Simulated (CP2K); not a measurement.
# Core excitations of trichloroethylene, part 2 of 3

Wanted: line positions and strengths at the Cl L₂,₃ and C K edges of trichloroethylene.

CP2K 2026.2; core excitations of trichloroethylene by linear-response TDDFT with core-valence separation.

So far. Step 2 (Relaxing the start structure): The optimisation converged. Bond lengths (Å): Cl1–C2 1.717, C2–C3 1.345, C3–Cl4 1.718, C3–Cl5 1.731, C–H 1.087.

**4. GW2X correction, Cl L₂,₃ edge**

Level of this step: core excitations by linear-response TDDFT with core-valence separation, all-electron GAPW, PBEh(45%), GW2X correction of the core level, spin-orbit coupling (CP2K).

Changed: GW2X switched on. The orbitals of the earlier run with this functional and basis are copied in, so most of the SCF is skipped.

Input file run.inp:

```
&GLOBAL
  PROJECT mol
  RUN_TYPE ENERGY
  PRINT_LEVEL LOW
  PREFERRED_DIAG_LIBRARY SCALAPACK
&END GLOBAL
&FORCE_EVAL
  &DFT
    BASIS_SET_FILE_NAME EMSL_BASIS_SETS
    POTENTIAL_FILE_NAME POTENTIAL
    AUTO_BASIS RI_XAS MEDIUM
    CHARGE 0
    &MGRID
      CUTOFF 300
      REL_CUTOFF 50
      NGRIDS 5
    &END MGRID
    &QS
      METHOD GAPW
    &END QS
    &POISSON
      PERIODIC NONE
      PSOLVER WAVELET
    &END POISSON
    &SCF
      SCF_GUESS RESTART
      EPS_SCF 1.0E-07
      MAX_SCF 60
    &END SCF
    &RELATIVISTIC
      METHOD ZORA
      ZORA_TYPE MP
      TRANSFORMATION ATOM
    &END RELATIVISTIC
    &XC
      &XC_FUNCTIONAL
        &HYB_GGA_XC_PBEH
          _BETA 0.45
        &END HYB_GGA_XC_PBEH
      &END XC_FUNCTIONAL
      &HF
        FRACTION 0.45
        &MEMORY
          MAX_MEMORY 3600
        &END MEMORY
      &END HF
    &END XC
    &XAS_TDP
      &DONOR_STATES
        DEFINE_EXCITED BY_INDEX
        ATOM_LIST 1 4
        STATE_TYPES 2p 2p
        N_SEARCH 17
        LOCALIZE
      &END DONOR_STATES
      TAMM_DANCOFF T
      N_EXCITED 16
      EXCITATIONS RCS_SINGLET
      EXCITATIONS RCS_TRIPLET
      SOC
      GRID Cl 150 200
      &KERNEL
        RI_REGION 3
        &XC_FUNCTIONAL
          &HYB_GGA_XC_PBEH
            _BETA 0.45
          &END HYB_GGA_XC_PBEH
        &END XC_FUNCTIONAL
        &EXACT_EXCHANGE
          FRACTION 0.45
        &END EXACT_EXCHANGE
      &END KERNEL
      &GW2X
      &END GW2X
    &END XAS_TDP
    &LOCALIZE
    &END LOCALIZE
  &END DFT
  &SUBSYS
    &CELL
      ABC 12 12 12
      PERIODIC NONE
    &END CELL
    &TOPOLOGY
      &CENTER_COORDINATES
      &END CENTER_COORDINATES
    &END TOPOLOGY
    &COORD
      Cl    1.926640    0.979242   -0.011135
      C     0.694946   -0.217222   -0.023546
      C    -0.620083    0.060769    0.016527
      Cl   -1.269826    1.649506    0.089413
      Cl   -1.776499   -1.226511   -0.001818
      H     1.044822   -1.245783   -0.069441
    &END COORD
    &KIND Cl
      BASIS_SET aug-pc-1
      POTENTIAL ALL
    &END KIND
    &KIND C
      BASIS_SET aug-pc-1
      POTENTIAL ALL
    &END KIND
    &KIND H
      BASIS_SET aug-pc-1
      POTENTIAL ALL
    &END KIND
  &END SUBSYS
&END FORCE_EVAL
```

The run is started by

```sh
$ OMP_NUM_THREADS=2 cp2k.psmp -i run.inp -o run.out
```

Numbers of over 12 decimals in the logs are rounded to 6 here.

What it wrote:

```text
 [... SCF ...]
 Total energy:                                             -1463.019647
 [...]
  # Start of calculations for donor state of type 2p for atom   1 of kind Cl
    The following localized MO(s) have been associated with the donor state(s)
    based on the overlap with the components of a minimal STO basis:
                                             Spin   MO index     overlap(sum)
                                                1         11          1.45102
                                                1         16          1.41617
                                                1         17          1.05607
    The next best overlap for spin 1 is 0.00930 for MO with index    8
    Mulliken population analysis retricted to the associated MO(s) yields:
                                                  Spin  MO index     charge
                                                     1        11      1.000
[...]
- GW2X correction for donor MO with spin  1 and MO index   11:
                             iteration                convergence (eV)
                                     1                        9.876066
                                     2                        1.092606
                                     3                        0.006183
      Final GW2X shift for this donor MO (eV):   3.602053
    - GW2X correction for donor MO with spin  1 and MO index   16:
                             iteration                convergence (eV)
                                     1                        9.927680
[...]
Final GW2X shift for this donor MO (eV):   3.684708
    - GW2X correction for donor MO with spin  1 and MO index   17:
                             iteration                convergence (eV)
[...]
Final GW2X shift for this donor MO (eV):   3.691453
    Calculations done:
    First singlet XAS excitation energy (eV):                203.688151
    First triplet XAS excitation energy (eV):                203.375737
    First SOC XAS excitation energy (eV):                    202.872605
    Ionization potentials for XPS (GW2X + SOC):              209.164617
                                                             207.731767
                                                             207.586492
  # Start of calculations for donor state of type 2p for atom   4 of kind Cl
    The following localized MO(s) have been associated with the donor state(s)
    based on the overlap with the components of a minimal STO basis:
                                             Spin   MO index     overlap(sum)
[...]
The next best overlap for spin 1 is 0.00875 for MO with index    7
    Mulliken population analysis retricted to the associated MO(s) yields:
                                                  Spin  MO index     charge
[...]
1        14      1.000
                                                     1        15      1.001
    - GW2X correction for donor MO with spin  1 and MO index   10:
                             iteration                convergence (eV)
[...]
Final GW2X shift for this donor MO (eV):   3.550976
    - GW2X correction for donor MO with spin  1 and MO index   14:
                             iteration                convergence (eV)
[...]
Final GW2X shift for this donor MO (eV):   3.641737
    - GW2X correction for donor MO with spin  1 and MO index   15:
                             iteration                convergence (eV)
[...]
2                        1.102082
                                     3                        0.006264
      Final GW2X shift for this donor MO (eV):   3.644387
    Calculations done:
    First singlet XAS excitation energy (eV):                203.479364
    First triplet XAS excitation energy (eV):                203.160312
    First SOC XAS excitation energy (eV):                    202.659821
    Ionization potentials for XPS (GW2X + SOC):              209.300435
                                                             207.877178
                                                             207.722983
  !===========================================================================!
  !     End of TDDFPT driven X-rays absorption spectroscopy calculations      !
  !===========================================================================!
 ENERGY| Total FORCE_EVAL ( QS ) energy [hartree]          -1460.819583
```

Run time: 29 s. Hardware: 2 threads of Arm Neoverse V1, shared host; peak memory 1.4 GiB; 48 s of CPU time.

The closing ENERGY line (-1460.820 Ha) differs from the SCF total energy (-1463.020 Ha); it is printed after the GW2X step and isn't used here.

The lowest line over the strength cut lies at 202.85 eV, against 199.22 eV (PBEh(45%), aug-pc-1).

Core ionisation energies at this level: Cl1 207.59/207.73/209.16 and Cl4 207.72/207.88/209.30 eV; the 2p½ level lies 1.51 eV above the 2p3/2 pair.

**5. C K edge, PBEh(45%), aug-pc-1**

One atom of each bonding pattern is excited: C2 (bonded to C, Cl and H) and C3 (bonded to C and 2 Cl).

run.inp: that of step 4 with these lines changed.

```diff
@@ -25,3 +25,3 @@
     &SCF
-      SCF_GUESS RESTART
+      SCF_GUESS ATOMIC
       EPS_SCF 1.0E-07
@@ -29,7 +29,2 @@
     &END SCF
-    &RELATIVISTIC
-      METHOD ZORA
-      ZORA_TYPE MP
-      TRANSFORMATION ATOM
-    &END RELATIVISTIC
     &XC
@@ -50,4 +45,4 @@
         DEFINE_EXCITED BY_INDEX
-        ATOM_LIST 1 4
-        STATE_TYPES 2p 2p
+        ATOM_LIST 2 3
+        STATE_TYPES 1s 1s
         N_SEARCH 17
@@ -56,7 +51,4 @@
       TAMM_DANCOFF T
-      N_EXCITED 16
-      EXCITATIONS RCS_SINGLET
-      EXCITATIONS RCS_TRIPLET
-      SOC
-      GRID Cl 150 200
+      N_EXCITED 30
+      GRID C 150 200
       &KERNEL
@@ -72,4 +64,2 @@
       &END KERNEL
-      &GW2X
-      &END GW2X
     &END XAS_TDP
```

What it wrote:

```text
 [... SCF ...]
 Total energy:                                             -1456.908885
 [...]
  # Start of calculations for donor state of type 1s for atom   2 of kind C
    The following localized MO(s) have been associated with the donor state(s)
    based on the overlap with the components of a minimal STO basis:
                                             Spin   MO index     overlap(sum)
                                                1          5          0.99341
[...]
Mulliken population analysis retricted to the associated MO(s) yields:
                                                  Spin  MO index     charge
                                                     1         4      0.992
    Calculations done:
    First singlet XAS excitation energy (eV):                283.339229
  !===========================================================================!
  !     End of TDDFPT driven X-rays absorption spectroscopy calculations      !
  !===========================================================================!
 ENERGY| Total FORCE_EVAL ( QS ) energy [hartree]          -1456.908885
```

Elapsed: 57 s, on 2 threads; peak memory 1.4 GiB.

136 basis functions. The leading line of an atom is its first one with 35 % of the strongest within 2.5 eV of its lowest line over the strength cut. The first lines with a strength over 0.0015, states within 0.01 eV together:

| atom | energy (eV) | states | strength, one atom |
| --- | --- | --- | --- |
| C2 (bonded to C, Cl and H) | 282.08 | 1 | 0.0548 |
|  | 283.78 | 1 | 0.0457 |
|  | 285.74 | 1 | 0.0157 |
|  | 287.65 | 1 | 0.0046 |
|  | 287.66 | 1 | 0.0055 |
|  | 288.96 | 1 | 0.0026 |
|  | 289.31 | 1 | 0.0109 |
| C3 (bonded to C and 2 Cl) | 283.34 | 1 | 0.0586 |
|  | 284.87 | 1 | 0.0569 |
|  | 285.06 | 1 | 0.0379 |
|  | 288.45 | 1 | 0.0063 |
|  | 288.93 | 1 | 0.0030 |
|  | 290.45 | 2 | 0.0046 |
|  | 290.93 | 1 | 0.0032 |

On this uncorrected scale the thresholds (GW2X ionisation energy less its shift, from the run below) lie at C2 288.2 and C3 289.5 eV; lines above them are discretised continuum.

Broadened with Gaussians of full width 0.5 eV, alike atoms added (oscillator strength per eV; rows of zeros left out):

| E (eV) | sum | C2 | C3 |
| --- | --- | --- | --- |
| 281.50 | 0.003 | 0.003 | 0.000 |
| 281.75 | 0.031 | 0.031 | 0.000 |
| 282.00 | 0.095 | 0.095 | 0.000 |
| 282.25 | 0.074 | 0.074 | 0.000 |
| 282.50 | 0.015 | 0.015 | 0.000 |
| 282.75 | 0.003 | 0.001 | 0.002 |
| 283.00 | 0.031 | 0.000 | 0.031 |
| 283.25 | 0.104 | 0.004 | 0.100 |
| 283.50 | 0.118 | 0.036 | 0.082 |
| 283.75 | 0.102 | 0.084 | 0.017 |
| 284.00 | 0.051 | 0.051 | 0.001 |
| 284.25 | 0.009 | 0.008 | 0.002 |
| 284.50 | 0.027 | 0.000 | 0.027 |
| 284.75 | 0.117 | 0.000 | 0.117 |
| 285.00 | 0.155 | 0.000 | 0.155 |
| 285.25 | 0.071 | 0.002 | 0.068 |
| 285.50 | 0.025 | 0.016 | 0.010 |
| 285.75 | 0.030 | 0.030 | 0.000 |
| 286.00 | 0.015 | 0.015 | 0.000 |
| 286.25 | 0.002 | 0.002 | 0.000 |
| 286.75 | 0.001 | 0.001 | 0.000 |
| 287.00 | 0.002 | 0.002 | 0.000 |
| 287.25 | 0.004 | 0.004 | 0.000 |
| 287.50 | 0.015 | 0.015 | 0.000 |
| 287.75 | 0.019 | 0.018 | 0.001 |
| 288.00 | 0.008 | 0.006 | 0.002 |
| 288.25 | 0.009 | 0.002 | 0.008 |
| 288.50 | 0.015 | 0.003 | 0.012 |
| 288.75 | 0.015 | 0.007 | 0.008 |
| 289.00 | 0.021 | 0.015 | 0.006 |
| 289.25 | 0.026 | 0.023 | 0.003 |
| 289.50 | 0.018 | 0.015 | 0.002 |
| 289.75 | 0.010 | 0.008 | 0.002 |
| 290.00 | 0.010 | 0.008 | 0.002 |
| 290.25 | 0.012 | 0.005 | 0.007 |
| 290.50 | 0.016 | 0.006 | 0.010 |
| 290.75 | 0.018 | 0.010 | 0.008 |
| 291.00 | 0.024 | 0.015 | 0.009 |
| 291.25 | 0.024 | 0.014 | 0.010 |
| 291.50 | 0.021 | 0.009 | 0.012 |
| 291.75 | 0.024 | 0.010 | 0.014 |
| 292.00 | 0.031 | 0.011 | 0.020 |
| 292.25 | 0.036 | 0.020 | 0.016 |
| 292.50 | 0.046 | 0.038 | 0.009 |
| 292.75 | 0.036 | 0.032 | 0.003 |

**6. GW2X correction, C K edge**

Changed: GW2X switched on. The orbitals of the earlier run with this functional and basis are copied in, so most of the SCF is skipped.

run.inp: that of step 5 with these lines changed.

```diff
@@ -25,3 +25,3 @@
     &SCF
-      SCF_GUESS ATOMIC
+      SCF_GUESS RESTART
       EPS_SCF 1.0E-07
@@ -64,2 +64,4 @@
       &END KERNEL
+      &GW2X
+      &END GW2X
     &END XAS_TDP
```

What it wrote:

```text
 [... SCF ...]
 Total energy:                                             -1456.908885
 [...]
  # Start of calculations for donor state of type 1s for atom   2 of kind C
    The following localized MO(s) have been associated with the donor state(s)
    based on the overlap with the components of a minimal STO basis:
                                             Spin   MO index     overlap(sum)
                                                1          5          0.99341
[...]
4                        0.000013
      Final GW2X shift for this donor MO (eV):   4.481359
    Calculations done:
    First singlet XAS excitation energy (eV):                287.820588
    Ionization potentials for XPS (GW2X):                    294.024194
  !===========================================================================!
  !     End of TDDFPT driven X-rays absorption spectroscopy calculations      !
  !===========================================================================!
 ENERGY| Total FORCE_EVAL ( QS ) energy [hartree]          -1454.706981
```

The job ended after 26 s (2 threads; peak memory 1.4 GiB).

The closing ENERGY line (-1454.707 Ha) differs from the SCF total energy (-1456.909 Ha); it is printed after the GW2X step and isn't used here.

Against PBEh(45%) in aug-pc-1, the leading lines move by +4.93 eV (C2, to 287.01) and +4.48 eV (C3, to 287.82).

| atom | GW2X shift (eV) | core ionisation energy (eV) | leading line (eV) | term value (eV) |
| --- | --- | --- | --- | --- |
| C2 | 4.93 | 293.12 | 287.01 | 6.11 |
| C3 | 4.48 | 294.02 | 287.82 | 6.20 |

**7. Another functional, Cl L₂,₃ edge**

Changed: functional from PBEh(45%) to PBEh(60%).

Input file run.inp:

```
&GLOBAL
  PROJECT mol
  RUN_TYPE ENERGY
  PRINT_LEVEL LOW
  PREFERRED_DIAG_LIBRARY SCALAPACK
&END GLOBAL
&FORCE_EVAL
  &DFT
    BASIS_SET_FILE_NAME EMSL_BASIS_SETS
    POTENTIAL_FILE_NAME POTENTIAL
    AUTO_BASIS RI_XAS MEDIUM
    CHARGE 0
    &MGRID
      CUTOFF 300
      REL_CUTOFF 50
      NGRIDS 5
    &END MGRID
    &QS
      METHOD GAPW
    &END QS
    &POISSON
      PERIODIC NONE
      PSOLVER WAVELET
    &END POISSON
    &SCF
      SCF_GUESS ATOMIC
      EPS_SCF 1.0E-07
      MAX_SCF 60
    &END SCF
    &RELATIVISTIC
      METHOD ZORA
      ZORA_TYPE MP
      TRANSFORMATION ATOM
    &END RELATIVISTIC
    &XC
      &XC_FUNCTIONAL
        &HYB_GGA_XC_PBEH
          _BETA 0.60
        &END HYB_GGA_XC_PBEH
      &END XC_FUNCTIONAL
      &HF
        FRACTION 0.6
        &MEMORY
          MAX_MEMORY 3600
        &END MEMORY
      &END HF
    &END XC
    &XAS_TDP
      &DONOR_STATES
        DEFINE_EXCITED BY_INDEX
        ATOM_LIST 1 4
        STATE_TYPES 2p 2p
        N_SEARCH 17
        LOCALIZE
      &END DONOR_STATES
      TAMM_DANCOFF T
      N_EXCITED 16
      EXCITATIONS RCS_SINGLET
      EXCITATIONS RCS_TRIPLET
      SOC
      GRID Cl 150 200
      &KERNEL
        RI_REGION 3
        &XC_FUNCTIONAL
          &HYB_GGA_XC_PBEH
            _BETA 0.60
          &END HYB_GGA_XC_PBEH
        &END XC_FUNCTIONAL
        &EXACT_EXCHANGE
          FRACTION 0.6
        &END EXACT_EXCHANGE
      &END KERNEL
    &END XAS_TDP
    &LOCALIZE
    &END LOCALIZE
  &END DFT
  &SUBSYS
    &CELL
      ABC 12 12 12
      PERIODIC NONE
    &END CELL
    &TOPOLOGY
      &CENTER_COORDINATES
      &END CENTER_COORDINATES
    &END TOPOLOGY
    &COORD
      Cl    1.926640    0.979242   -0.011135
      C     0.694946   -0.217222   -0.023546
      C    -0.620083    0.060769    0.016527
      Cl   -1.269826    1.649506    0.089413
      Cl   -1.776499   -1.226511   -0.001818
      H     1.044822   -1.245783   -0.069441
    &END COORD
    &KIND Cl
      BASIS_SET aug-pc-1
      POTENTIAL ALL
    &END KIND
    &KIND C
      BASIS_SET aug-pc-1
      POTENTIAL ALL
    &END KIND
    &KIND H
      BASIS_SET aug-pc-1
      POTENTIAL ALL
    &END KIND
  &END SUBSYS
&END FORCE_EVAL
```

What it wrote:

```text
 [... SCF ...]
 Total energy:                                             -1463.084011
 [...]
  # Start of calculations for donor state of type 2p for atom   1 of kind Cl
    The following localized MO(s) have been associated with the donor state(s)
    based on the overlap with the components of a minimal STO basis:
                                             Spin   MO index     overlap(sum)
                                                1         11          1.45180
[...]
1        15      1.001
    Calculations done:
    First singlet XAS excitation energy (eV):                202.870370
    First triplet XAS excitation energy (eV):                202.539843
    First SOC XAS excitation energy (eV):                    202.036254
  !===========================================================================!
  !     End of TDDFPT driven X-rays absorption spectroscopy calculations      !
  !===========================================================================!
 ENERGY| Total FORCE_EVAL ( QS ) energy [hartree]          -1463.084011
```

Elapsed: 61 s, on 2 threads; peak memory 1.4 GiB.

The lowest line over the strength cut lies at 202.24 eV, against 199.22 eV (PBEh(45%), aug-pc-1).

**8. Another functional, C K edge**

Changed: functional from PBEh(45%) to PBE.

run.inp: that of step 5 with these lines changed.

```diff
@@ -31,12 +31,5 @@
       &XC_FUNCTIONAL
-        &HYB_GGA_XC_PBEH
-          _BETA 0.45
-        &END HYB_GGA_XC_PBEH
+        &PBE
+        &END PBE
       &END XC_FUNCTIONAL
-      &HF
-        FRACTION 0.45
-        &MEMORY
-          MAX_MEMORY 3600
-        &END MEMORY
-      &END HF
     &END XC
@@ -56,9 +49,5 @@
         &XC_FUNCTIONAL
-          &HYB_GGA_XC_PBEH
-            _BETA 0.45
-          &END HYB_GGA_XC_PBEH
+          &PBE
+          &END PBE
         &END XC_FUNCTIONAL
-        &EXACT_EXCHANGE
-          FRACTION 0.45
-        &END EXACT_EXCHANGE
       &END KERNEL
```

What it wrote:

```text
 [... SCF ...]
 Total energy:                                             -1456.729753
 [...]
  # Start of calculations for donor state of type 1s for atom   2 of kind C
    The following localized MO(s) have been associated with the donor state(s)
    based on the overlap with the components of a minimal STO basis:
                                             Spin   MO index     overlap(sum)
                                                1          5          0.99099
[...]
Mulliken population analysis retricted to the associated MO(s) yields:
                                                  Spin  MO index     charge
                                                     1         4      0.988
    Calculations done:
    First singlet XAS excitation energy (eV):                270.959070
  !===========================================================================!
  !     End of TDDFPT driven X-rays absorption spectroscopy calculations      !
  !===========================================================================!
 ENERGY| Total FORCE_EVAL ( QS ) energy [hartree]          -1456.729753
```

The job ended after 42 s (2 threads; peak memory 1 GiB).

Against PBEh(45%) in aug-pc-1, the leading lines move by -12.44 eV (C2, to 269.64) and -12.38 eV (C3, to 270.96); the strength of C2's goes from 0.0548 to 0.0305. The next line of C2 over the strength cut lies 0.31 eV higher, against 1.70.

(Continued in part 3 of 3.)

[Banner, clock and machine lines of the logs are left out without a mark of their own.]

[Logs are printed without paths, hosts, clocks, repeated set-up lines and the standing remarks that a program may print on its own settings, such as how far it seeks lower states.]

[Hosts, paths, dates, database ids (printed as entryN), source tags and the programs' standing remarks are cut or masked in the printed files.]
